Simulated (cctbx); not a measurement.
**X-rays or neutrons for the lightest atoms?**

Cell a = 8.0120 Å, b = 8.1790 Å, c = 10.9540 Å, α = 86.53°, β = 83.19°, γ = 61.25°; space group P-1 (no. 2); content I6 Ge1 N2 C4 H14. The heavier atoms are placed; H is still missing.

Simulated single-crystal data (cctbx): Ag Kα, λ = 0.56087 Å, to d = 0.77 Å, 80 % of the full sphere, strongest reflection 20000 counts, noise from counting, a 3 % proportional error and a noise floor of 4 counts (s.d.); no absorption.

Refinement without H (map in e/Å³):

```text
Rint 0.023, 2763 unique reflections to 0.77 A
cycle     R1     wR2    GooF  max shift (A)
   1  0.1067  0.2573   6.086   0.05832
   2  0.0179  0.0463   1.094   0.00001
final R1 0.0179 wR2 0.0463 GooF 1.094  parameters 25  data/parameter 110.5
atom        x        y        z      Ueq    occ   su(xyz)  su(Uiso or U11)
I1     0.75125  0.86047  0.12763   0.0115  1.000  0.00003  0.0001
I2     0.67151  0.11790  0.87212   0.0113  1.000  0.00003  0.0001
I3     0.63687  0.71912  0.87529   0.0096  1.000  0.00003  0.0001
Ge1    0.50000  0.00000  0.00000   0.0136  1.000  0.00000  0.0001
N1     0.20674  0.64841  0.81480   0.0186  1.000  0.00041  0.0006
C1     0.36474  0.51926  0.50668   0.0208  1.000  0.00051  0.0007
C2     0.15844  0.72600  0.63614   0.0195  1.000  0.00050  0.0006
difference map: max 1.07 min -0.58 rms 0.15
Q1    0.3032  0.5722  0.3880    2    1.11  1.41 A from C1
Q2    0.2137  0.4863  0.8459    2    0.99  1.32 A from N1
Q3    0.3527  0.6217  0.8380    2    0.98  1.14 A from N1
Q4    0.1017  0.7771  0.8843    2    0.96  1.22 A from N1
Q5    0.3689  0.3404  0.5282    2    0.87  1.45 A from C1
Q6    0.0112  0.2246  0.3972    2    0.82  1.31 A from C2
Q7    0.1506  0.8829  0.5949    2    0.78  1.31 A from C2
Q8    0.0412  0.7457  0.6707    2    0.60  0.91 A from C2
```

The data are simulated with cctbx, not measured: neutrons of λ = 0.84 Å, to d = 0.8 Å, 80 % of the full sphere, strongest reflection 5000 counts, noise from counting, a 3 % proportional error and a noise floor of 4 counts (s.d.); no absorption.

Refinement without H (map in fm/Å³; only maxima are listed):

```text
Rint 0.034, 2449 unique reflections to 0.80 A
cycle     R1     wR2    GooF  max shift (A)
   1  0.4153  0.7444  11.885   0.04743
   4  0.3751  0.6901  11.018   0.00000
final R1 0.3751 wR2 0.6901 GooF 11.018  parameters 25  data/parameter 98.0
atom        x        y        z      Ueq    occ   su(xyz)  su(Uiso or U11)
I1     0.75182  0.85940  0.12827   0.0001  1.000  0.00126  0.0018
I2     0.67205  0.11859  0.86972   0.0001  1.000  0.00127  0.0019
I3     0.63498  0.72137  0.87395   0.0001  1.000  0.00125  0.0019
Ge1    0.50000  0.00000  0.00000   0.0001  1.000  0.00000  0.0018
N1     0.20831  0.64633  0.81497   0.0052  1.000  0.00081  0.0015
C1     0.36458  0.52078  0.50799   0.0064  1.000  0.00116  0.0018
C2     0.15881  0.72480  0.63547   0.0057  1.000  0.00111  0.0018
difference map: max 19.72 min -18.98 rms 1.57
Q1    0.2041  0.6544  0.8140    2   20.48  0.06 A from N1
Q2    0.5000  0.0000  0.0000    1   19.46  0.00 A from Ge1
Q3    0.3599  0.2850  0.1217    2   15.74  0.07 A from I3
Q4    0.2491  0.1374  0.8742    2   14.74  0.04 A from I1
Q5    0.3684  0.5159  0.5059    2   13.84  0.04 A from C1
Q6    0.1618  0.7248  0.6352    2   13.65  0.02 A from C2
Q7    0.3288  0.8852  0.1274    2   13.64  0.05 A from I2
Q8    0.2084  0.9637  0.6254    2    3.76  2.17 A from C2
```

**Question.** Where is H, and which data fix it better?

H sits at (0.3722, 0.6297, 0.8326), (0.1972, 0.5015, 0.8438), (0.0953, 0.7756, 0.8920), (0.3052, 0.5722, 0.3895), (0.3559, 0.3525, 0.5347), (0.1752, 0.8884, 0.6024) and (0.9931, 0.7553, 0.6173). Adding it takes R1 from 0.018 to 0.015 with X-rays and from 0.375 to 0.025 with neutrons. Its largest coordinate s.u. is 0.00690 with X-rays and 0.00022 with neutrons, so neutrons fix it better in these data. In the X-ray map Q1, Q2, Q3, Q4, Q5, Q6 and Q7 mark it. No listed neutron peak is on it. Natural H has a negative scattering length, so it shows as a hole in the neutron map (minimum -19.0), not among the maxima.

Final neutron refinement:

```text
Rint 0.034, 2449 unique reflections to 0.80 A
cycle     R1     wR2    GooF  max shift (A)
   1  0.1781  0.3951   6.345   0.06827
   2  0.0253  0.0587   0.943   0.00009
final R1 0.0253 wR2 0.0587 GooF 0.943  parameters 53  data/parameter 46.2
atom        x        y        z      Ueq    occ   su(xyz)  su(Uiso or U11)
I1     0.75126  0.86052  0.12769   0.0117  1.000  0.00008  0.0001
I2     0.67145  0.11801  0.87204   0.0114  1.000  0.00008  0.0001
I3     0.63672  0.71920  0.87528   0.0096  1.000  0.00008  0.0001
Ge1    0.50000  0.00000  0.00000   0.0135  1.000  0.00000  0.0001
N1     0.20723  0.64877  0.81463   0.0186  1.000  0.00005  0.0001
C1     0.36453  0.52040  0.50694   0.0208  1.000  0.00008  0.0001
C2     0.15884  0.72561  0.63574   0.0191  1.000  0.00008  0.0001
H1     0.37238  0.62949  0.83256   0.0381  1.000  0.00019  0.0003
H2     0.19741  0.50141  0.84369   0.0389  1.000  0.00020  0.0003
H3     0.09508  0.77586  0.89192   0.0359  1.000  0.00019  0.0003
H4     0.30517  0.57213  0.38936   0.0340  1.000  0.00018  0.0002
H5     0.35618  0.35198  0.53465   0.0463  1.000  0.00022  0.0003
H6     0.17521  0.88835  0.60245   0.0429  1.000  0.00021  0.0003
H7     0.99319  0.75534  0.61757   0.0404  1.000  0.00020  0.0003
difference map: max 0.30 min -0.28 rms 0.08
Q1    0.2272  0.1981  0.6767    2    0.31  2.18 A from I1
Q2    0.1493  0.9872  0.9659    2    0.30  1.96 A from I1
Q3    0.0446  0.0211  0.3362    2    0.29  1.62 A from H6
Q4    0.1518  0.5269  0.1117    2    0.28  1.92 A from I3
Q5    0.0297  0.2721  0.1209    2    0.28  1.26 A from H3
Q6    0.2237  0.7428  0.9441    2    0.27  1.15 A from H3
```

The model was made for the exercise: a known structure type with other elements put in, its volume estimated, not relaxed; displacement parameters are assumed.

Measured cost of this study's runs, whether or not they are used above (cctbx, GeH14C4I6N2), all on 1 thread of Arm Neoverse N1, shared host:

| run | runs | wall time |
| --- | --- | --- |
| simulated reflections | 2 | 0.42 to 0.49 s each |
| refinement | 4 | 0.64 to 0.75 s each |

[Middle refinement cycles are left out of these outputs.]

[Logs are printed without paths, hosts, clocks, repeated set-up lines and the standing remarks that a program may print on its own settings, such as how far it seeks lower states.]
